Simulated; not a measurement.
Computed results, one entry a study. Some values are withheld and marked by numbers in brackets.

1T-NiO2 bilayer (AA) in a perpendicular field. The cell holds 6 atoms: 4 O and 2 Ni. Cell: a = 2.773 Å, b = 2.773 Å, c = 24.298 Å, α = 90.0°, β = 90.0°, γ = 120.0°. Regions: layer 1: 1T-NiO2, 3 atoms (2 O and 1 Ni); layer 2: 1T-NiO2, 3 atoms (2 O and 1 Ni). Vacuum lies along c. The calculation used plane-wave DFT, r2SCAN-D4, built-in PAW (and 10 further levels or steps), with cutoff 500 eV, 18×18×1 k-mesh, smearing width 0.02585 eV, 2 layers, stack 1T-NiO2 bilayer (AA), PAW set soft 2 in one of its runs. The gap without field is 1.51 eV. The ionisation energy, upper face is 8.54 eV, the electron affinity, upper face is 7.03 eV and the equivalent conductor thickness, atoms held is 6.33 Å. The equivalent conductor thickness, atoms relaxed is 6.38 Å, the equivalent conductor thickness, LDA is 6.63 Å and the equivalent conductor thickness, PBE is 6.53 Å. The equivalent conductor thickness, r2SCAN is 6.33 Å and the equivalent conductor thickness, HSE06 is [1]. It took 19 runs, 11 min in all on 4 threads of Arm Neoverse V1, shared host (the runs of this entry). This run has no spin polarisation, although Ni can carry a moment. The program's warnings: xc potential rough in thin density. Semilocal functionals give gaps that are too small, and excitons are not included. The main runs have no spin polarisation; a magnetic state could lie lower and would change these results.

```xyz
6
Lattice="2.7734 0.0000 0.0000 -1.3867 2.4018 0.0000 0.0000 0.0000 24.2980" Properties=species:S:1:pos:R:3
O     1.3867    0.8006    9.0000
Ni    0.0000    0.0000    9.9404
O     0.0000    1.6012   10.8789
O     1.3867    0.8006   13.4192
Ni    0.0000    0.0000   14.3576
O     0.0000    1.6012   15.2980
```

Fill in the bracketed values.

[1] equivalent conductor thickness, HSE06 (1T-NiO2 bilayer, AA): 6.04 Å. Across the functionals the thickness runs from 6.04 to 6.63 Å; those runs use a coarser k-mesh, so they are to be compared with each other.

[Logs are printed without paths, hosts, clocks, repeated set-up lines and the standing remarks that a program may print on its own settings, such as how far it seeks lower states.]

[Hosts, paths, dates, database ids (printed as entryN), source tags and the programs' standing remarks are cut or masked in the printed files.]

[Maps of the electrostatic potential energy from the program leave out the sawtooth potential of an applied field or a dipole correction, so their vacuum need not be flat; planar profiles and work functions include it.]
